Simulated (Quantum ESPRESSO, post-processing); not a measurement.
# Conductance against width: vacuum gaps between two Mo(100) faces, part 2 of 2

Aim: how the conductance falls as the barrier grows, for vacuum gaps between two Mo(100) faces.

Quantum ESPRESSO 7.5; plane-wave DFT, PBE, PseudoDojo norm-conserving pseudopotentials.

So far. Step 11 (Transmission with pwcond.x, 6 Å): The run is unpolarised; a magnetic state was not tried, may lie lower and would change T. Step 11 (Transmission with pwcond.x, 6 Å): T goes from 0.127 to 0.115, a factor of 1.1.

**12. SCF with pw.x, 7 Å**

The input, j5.scf.in:

```
&control
  prefix = 'j5.scf'
  outdir = './out'
  pseudo_dir = './pseudo'
  calculation = 'scf'
  tprnfor = .true.
/
&system
  ibrav = 0
  nat = 20
  ntyp = 1
  ecutwfc = 72
  ecutrho = 288
  occupations = 'smearing'
  smearing = 'mv'
  degauss = 0.01
/
&electrons
  conv_thr = 1e-07
  mixing_beta = 0.25
  electron_maxstep = 120
  mixing_mode = 'local-TF'
/
ATOMIC_SPECIES
  Mo  95.9500  Mo.dojo-sr-pbe-0.4.1-standard.upf
CELL_PARAMETERS angstrom
  3.16000000000000 0.00000000000000 0.00000000000000
  0.00000000000000 3.16000000000000 0.00000000000000
  0.00000000000000 0.00000000000000 37.02000000000000
ATOMIC_POSITIONS crystal
  Mo  0.000000000000 0.000000000000 0.000000000000
  Mo  0.500000000000 0.500000000000 0.042679632631
  Mo  0.000000000000 0.000000000000 0.085359265262
  Mo  0.500000000000 0.500000000000 0.128038897893
  Mo  0.000000000000 0.000000000000 0.170718530524
  Mo  0.500000000000 0.500000000000 0.213398163155
  Mo  0.000000000000 0.000000000000 0.256077795786
  Mo  0.500000000000 0.500000000000 0.298757428417
  Mo  0.000000000000 0.000000000000 0.341437061048
  Mo  0.500000000000 0.500000000000 0.384116693679
  Mo  0.000000000000 0.000000000000 0.573203673690
  Mo  0.500000000000 0.500000000000 0.615883306321
  Mo  0.000000000000 0.000000000000 0.658562938952
  Mo  0.500000000000 0.500000000000 0.701242571583
  Mo  0.000000000000 0.000000000000 0.743922204214
  Mo  0.500000000000 0.500000000000 0.786601836845
  Mo  0.000000000000 0.000000000000 0.829281469476
  Mo  0.500000000000 0.500000000000 0.871961102107
  Mo  0.000000000000 0.000000000000 0.914640734738
  Mo  0.500000000000 0.500000000000 0.957320367369
K_POINTS automatic
  8 8 1 0 0 0
```

Run with:

```
OMP_NUM_THREADS=1 mpirun -n 4 pw.x -nk 4 -in j5.scf.in > j5.scf.out
```

Elapsed: 13 min, on 4 MPI ranks of Arm Neoverse V2, shared host; peak memory 3.4 GiB.

Numbers from this step:

| Property | Result |
| --- | --- |
| free energy | -38242.9004 eV |
| Fermi energy | 17.47 eV |

**13. The open system, 7 Å**

The input, j5.cond.in:

```
&inputcond
  outdir = './out'
  prefixt = 'j5.scf'
  tran_file = 'j5.cond.dat'
  bdl = 2.0000000000
  bds = 11.7151898734
  ikind = 1
  ewind = 4.0
  epsproj = 1e-05
  nz1 = 7
  energy0 = 0.4
  denergy = -0.4
/
45
  0.00000000 0.00000000 0.00390625
  0.00000000 0.06250000 0.01562500
  0.00000000 0.12500000 0.01562500
  0.00000000 0.18750000 0.01562500
  0.00000000 0.25000000 0.01562500
  0.00000000 0.31250000 0.01562500
  0.00000000 0.37500000 0.01562500
  0.00000000 0.43750000 0.01562500
  0.00000000 0.50000000 0.00781250
  0.06250000 0.06250000 0.01562500
  0.06250000 0.12500000 0.03125000
  0.06250000 0.18750000 0.03125000
  0.06250000 0.25000000 0.03125000
  0.06250000 0.31250000 0.03125000
  0.06250000 0.37500000 0.03125000
  0.06250000 0.43750000 0.03125000
  0.06250000 0.50000000 0.01562500
  0.12500000 0.12500000 0.01562500
  0.12500000 0.18750000 0.03125000
  0.12500000 0.25000000 0.03125000
  0.12500000 0.31250000 0.03125000
  0.12500000 0.37500000 0.03125000
  0.12500000 0.43750000 0.03125000
  0.12500000 0.50000000 0.01562500
  0.18750000 0.18750000 0.01562500
  0.18750000 0.25000000 0.03125000
  0.18750000 0.31250000 0.03125000
  0.18750000 0.37500000 0.03125000
  0.18750000 0.43750000 0.03125000
  0.18750000 0.50000000 0.01562500
  0.25000000 0.25000000 0.01562500
  0.25000000 0.31250000 0.03125000
  0.25000000 0.37500000 0.03125000
  0.25000000 0.43750000 0.03125000
  0.25000000 0.50000000 0.01562500
  0.31250000 0.31250000 0.01562500
  0.31250000 0.37500000 0.03125000
  0.31250000 0.43750000 0.03125000
  0.31250000 0.50000000 0.01562500
  0.37500000 0.37500000 0.01562500
  0.37500000 0.43750000 0.03125000
  0.37500000 0.50000000 0.01562500
  0.43750000 0.43750000 0.01562500
  0.43750000 0.50000000 0.01562500
  0.50000000 0.50000000 0.00390625
3
```

Run with:

```
OMP_NUM_THREADS=1 mpirun -n 4 pwcond.x -in j5.cond.in > j5.cond.out
```

Wall time 10 min (4 MPI ranks); peak memory 0.71 GiB.

Numbers from this step:

| Quantity | Value |
| --- | --- |
| lead channels at the Fermi level, one spin | 1.633 |
| transmission at the Fermi level, one spin | 0.05353 |
| conductance | 0.05353 G₀ |

Per spin; mean over the k mesh across the current. The transmission, zone mean by energy, zero at the Fermi level:

```
energy (eV)  transmission, zone mean
     -0.400                   0.0251
      0.000                   0.0535
      0.400                   0.0782
```

The run is unpolarised; a magnetic state was not tried, may lie lower and would change T.

T goes from 0.115 to 0.0535, a factor of 2.2.

**14. Self-consistent run, 8 Å**

The input, j6.scf.in:

```
&control
  prefix = 'j6.scf'
  outdir = './out'
  pseudo_dir = './pseudo'
  calculation = 'scf'
  tprnfor = .true.
/
&system
  ibrav = 0
  nat = 20
  ntyp = 1
  ecutwfc = 72
  ecutrho = 288
  occupations = 'smearing'
  smearing = 'mv'
  degauss = 0.01
/
&electrons
  conv_thr = 1e-07
  mixing_beta = 0.25
  electron_maxstep = 120
  mixing_mode = 'local-TF'
/
ATOMIC_SPECIES
  Mo  95.9500  Mo.dojo-sr-pbe-0.4.1-standard.upf
CELL_PARAMETERS angstrom
  3.16000000000000 0.00000000000000 0.00000000000000
  0.00000000000000 3.16000000000000 0.00000000000000
  0.00000000000000 0.00000000000000 38.02000000000000
ATOMIC_POSITIONS crystal
  Mo  0.000000000000 0.000000000000 0.000000000000
  Mo  0.500000000000 0.500000000000 0.041557075224
  Mo  0.000000000000 0.000000000000 0.083114150447
  Mo  0.500000000000 0.500000000000 0.124671225671
  Mo  0.000000000000 0.000000000000 0.166228300894
  Mo  0.500000000000 0.500000000000 0.207785376118
  Mo  0.000000000000 0.000000000000 0.249342451341
  Mo  0.500000000000 0.500000000000 0.290899526565
  Mo  0.000000000000 0.000000000000 0.332456601789
  Mo  0.500000000000 0.500000000000 0.374013677012
  Mo  0.000000000000 0.000000000000 0.584429247764
  Mo  0.500000000000 0.500000000000 0.625986322988
  Mo  0.000000000000 0.000000000000 0.667543398211
  Mo  0.500000000000 0.500000000000 0.709100473435
  Mo  0.000000000000 0.000000000000 0.750657548659
  Mo  0.500000000000 0.500000000000 0.792214623882
  Mo  0.000000000000 0.000000000000 0.833771699106
  Mo  0.500000000000 0.500000000000 0.875328774329
  Mo  0.000000000000 0.000000000000 0.916885849553
  Mo  0.500000000000 0.500000000000 0.958442924776
K_POINTS automatic
  8 8 1 0 0 0
```

Run with:

```
OMP_NUM_THREADS=1 mpirun -n 4 pw.x -nk 4 -in j6.scf.in > j6.scf.out
```

Run time: 16 min. Hardware: 4 MPI ranks; peak memory 3.5 GiB.

Read from the output:

```
free energy  : -38242.8920 eV
Fermi energy : 16.92 eV
```

**15. Transmission with pwcond.x, 8 Å**

j6.cond.in is the input of step 13 with these lines changed:

```diff
@@ -2,6 +2,6 @@
   outdir = './out'
-  prefixt = 'j5.scf'
-  tran_file = 'j5.cond.dat'
+  prefixt = 'j6.scf'
+  tran_file = 'j6.cond.dat'
   bdl = 2.0000000000
-  bds = 11.7151898734
+  bds = 12.0316455696
   ikind = 1
```

Run with:

```
OMP_NUM_THREADS=1 mpirun -n 4 pwcond.x -in j6.cond.in > j6.cond.out
```

Run time: 11 min. Hardware: 4 MPI ranks; peak memory 0.72 GiB; 45 min of CPU time.

Numbers from this step:

| Item | Value |
| --- | --- |
| transmission at the Fermi level, one spin | 0.01952 |
| conductance | 0.01952 G₀ |

Per spin; mean over the k mesh across the current. Table of transmission, zone mean by energy, zero at the Fermi level:

```
energy (eV)  transmission, zone mean
     -0.400                  0.00345
      0.000                   0.0195
      0.400                   0.0189
```

The run is unpolarised; a magnetic state was not tried, may lie lower and would change T.

T goes from 0.0535 to 0.0195, a factor of 2.7.

**16. SCF with pw.x, 9 Å**

The input, j7.scf.in:

```
&control
  prefix = 'j7.scf'
  outdir = './out'
  pseudo_dir = './pseudo'
  calculation = 'scf'
  tprnfor = .true.
/
&system
  ibrav = 0
  nat = 20
  ntyp = 1
  ecutwfc = 72
  ecutrho = 288
  occupations = 'smearing'
  smearing = 'mv'
  degauss = 0.01
/
&electrons
  conv_thr = 1e-07
  mixing_beta = 0.25
  electron_maxstep = 120
  mixing_mode = 'local-TF'
/
ATOMIC_SPECIES
  Mo  95.9500  Mo.dojo-sr-pbe-0.4.1-standard.upf
CELL_PARAMETERS angstrom
  3.16000000000000 0.00000000000000 0.00000000000000
  0.00000000000000 3.16000000000000 0.00000000000000
  0.00000000000000 0.00000000000000 39.02000000000000
ATOMIC_POSITIONS crystal
  Mo  0.000000000000 0.000000000000 0.000000000000
  Mo  0.500000000000 0.500000000000 0.040492055356
  Mo  0.000000000000 0.000000000000 0.080984110712
  Mo  0.500000000000 0.500000000000 0.121476166069
  Mo  0.000000000000 0.000000000000 0.161968221425
  Mo  0.500000000000 0.500000000000 0.202460276781
  Mo  0.000000000000 0.000000000000 0.242952332137
  Mo  0.500000000000 0.500000000000 0.283444387494
  Mo  0.000000000000 0.000000000000 0.323936442850
  Mo  0.500000000000 0.500000000000 0.364428498206
  Mo  0.000000000000 0.000000000000 0.595079446438
  Mo  0.500000000000 0.500000000000 0.635571501794
  Mo  0.000000000000 0.000000000000 0.676063557150
  Mo  0.500000000000 0.500000000000 0.716555612506
  Mo  0.000000000000 0.000000000000 0.757047667863
  Mo  0.500000000000 0.500000000000 0.797539723219
  Mo  0.000000000000 0.000000000000 0.838031778575
  Mo  0.500000000000 0.500000000000 0.878523833931
  Mo  0.000000000000 0.000000000000 0.919015889288
  Mo  0.500000000000 0.500000000000 0.959507944644
K_POINTS automatic
  8 8 1 0 0 0
```

Run with:

```
OMP_NUM_THREADS=1 mpirun -n 4 pw.x -nk 4 -in j7.scf.in > j7.scf.out
```

Wall time 15 min (4 MPI ranks); peak memory 3.6 GiB; 60 min of CPU time.

Read from the output:

* free energy: -38242.8896 eV
* Fermi energy: 16.38 eV

**17. Transmission with pwcond.x, 9 Å**

j7.cond.in is the input of step 15 with these lines changed:

```diff
@@ -2,6 +2,6 @@
   outdir = './out'
-  prefixt = 'j6.scf'
-  tran_file = 'j6.cond.dat'
+  prefixt = 'j7.scf'
+  tran_file = 'j7.cond.dat'
   bdl = 2.0000000000
-  bds = 12.0316455696
+  bds = 12.3481012658
   ikind = 1
```

Run with:

```
OMP_NUM_THREADS=1 mpirun -n 4 pwcond.x -in j7.cond.in > j7.cond.out
```

It took 10 min on 4 MPI ranks; peak memory 0.66 GiB; 41 min of CPU time.

Numbers from this step:

```
transmission at the Fermi level, one spin : 0.004325
conductance                               : 0.004325 G₀
```

Per spin; mean over the k mesh across the current. The transmission, zone mean by energy, zero at the Fermi level:

```
energy (eV)  transmission, zone mean
     -0.400                   4.9e-4
      0.000                  0.00433
      0.400                  0.00359
```

The run is unpolarised; a magnetic state was not tried, may lie lower and would change T.

T goes from 0.0195 to 0.00433, a factor of 4.5.

**18. The series side by side**

All levels:

```
level  T by pwcond  lead channels  CPU time (s)
  3 Å       0.4441          1.695          5340
  4 Å       0.2779          1.664          5493
  5 Å       0.1645          1.602          5998
5.5 Å       0.1269          1.633          5722
  6 Å       0.1151          1.664          6118
  7 Å      0.05353          1.633          5714
  8 Å      0.01952          1.633          6610
  9 Å     0.004325          1.633          6103
```

**19. The arithmetic**

For the narrowest barrier, the Landauer sum over the mesh, Σ w T = 0.0312 × 2.17 + 0.0312 × 1.7 + 0.0312 × 1.2 + … = 0.4441.

G = 0.444 × 77.48 µS = 34.4 µS a cell. Times the area of 9.986 Å², the resistance-area product is A/G = 2.90 fΩ m², the leads' contact resistance included.

κ = ln(T₁/T₂)/(2Δd) = ln(0.01952/0.004325)/(2 × 1 Å) = 0.75 1/Å.

**20. Results**

* conductance a cell at 3 Å: 0.444 G₀
* conductance a cell at 4 Å: 0.278 G₀
* conductance a cell at 5 Å: 0.164 G₀
* conductance a cell at 5.5 Å: 0.127 G₀
* conductance a cell at 6 Å: 0.115 G₀
* conductance a cell at 7 Å: 0.0535 G₀
* conductance a cell at 8 Å: 0.0195 G₀
* conductance a cell at 9 Å: 0.00433 G₀
* fall of ln T per Å over the last interval: 1.51

What this shows: The conductance goes from 0.444 G₀ at 3 Å to 0.00433 G₀ at 9 Å (PBE, PseudoDojo norm-conserving). Interval by interval ln T falls by 0.47, 0.52, 0.52, 0.19, 0.77, 1.01 and 1.51 per Å: the decay still steepens, so it isn't yet a plain exponential. The last interval gives κ = 0.75 1/Å in T ∝ exp(−2κd), an apparent barrier of (κ/0.512)² = 2.2 eV, while the decay still steepens. Points with over 2.5 times the mean carry up to 96 % of T, so the means lean on few points, and the mesh was not tested. The geometries are as built, not relaxed, and the leads are short. Semilocal functionals lack the image potential in a vacuum gap.

[Logs are printed without paths, hosts, clocks, repeated set-up lines and the standing remarks that a program may print on its own settings, such as how far it seeks lower states.]

[Hosts, paths, dates, database ids (printed as entryN), source tags and the programs' standing remarks are cut or masked in the printed files.]

[Maps of the electrostatic potential energy from the unnamed code leave out the sawtooth potential of an applied field or a dipole correction, so their vacuum need not be flat; planar profiles and work functions include it.]
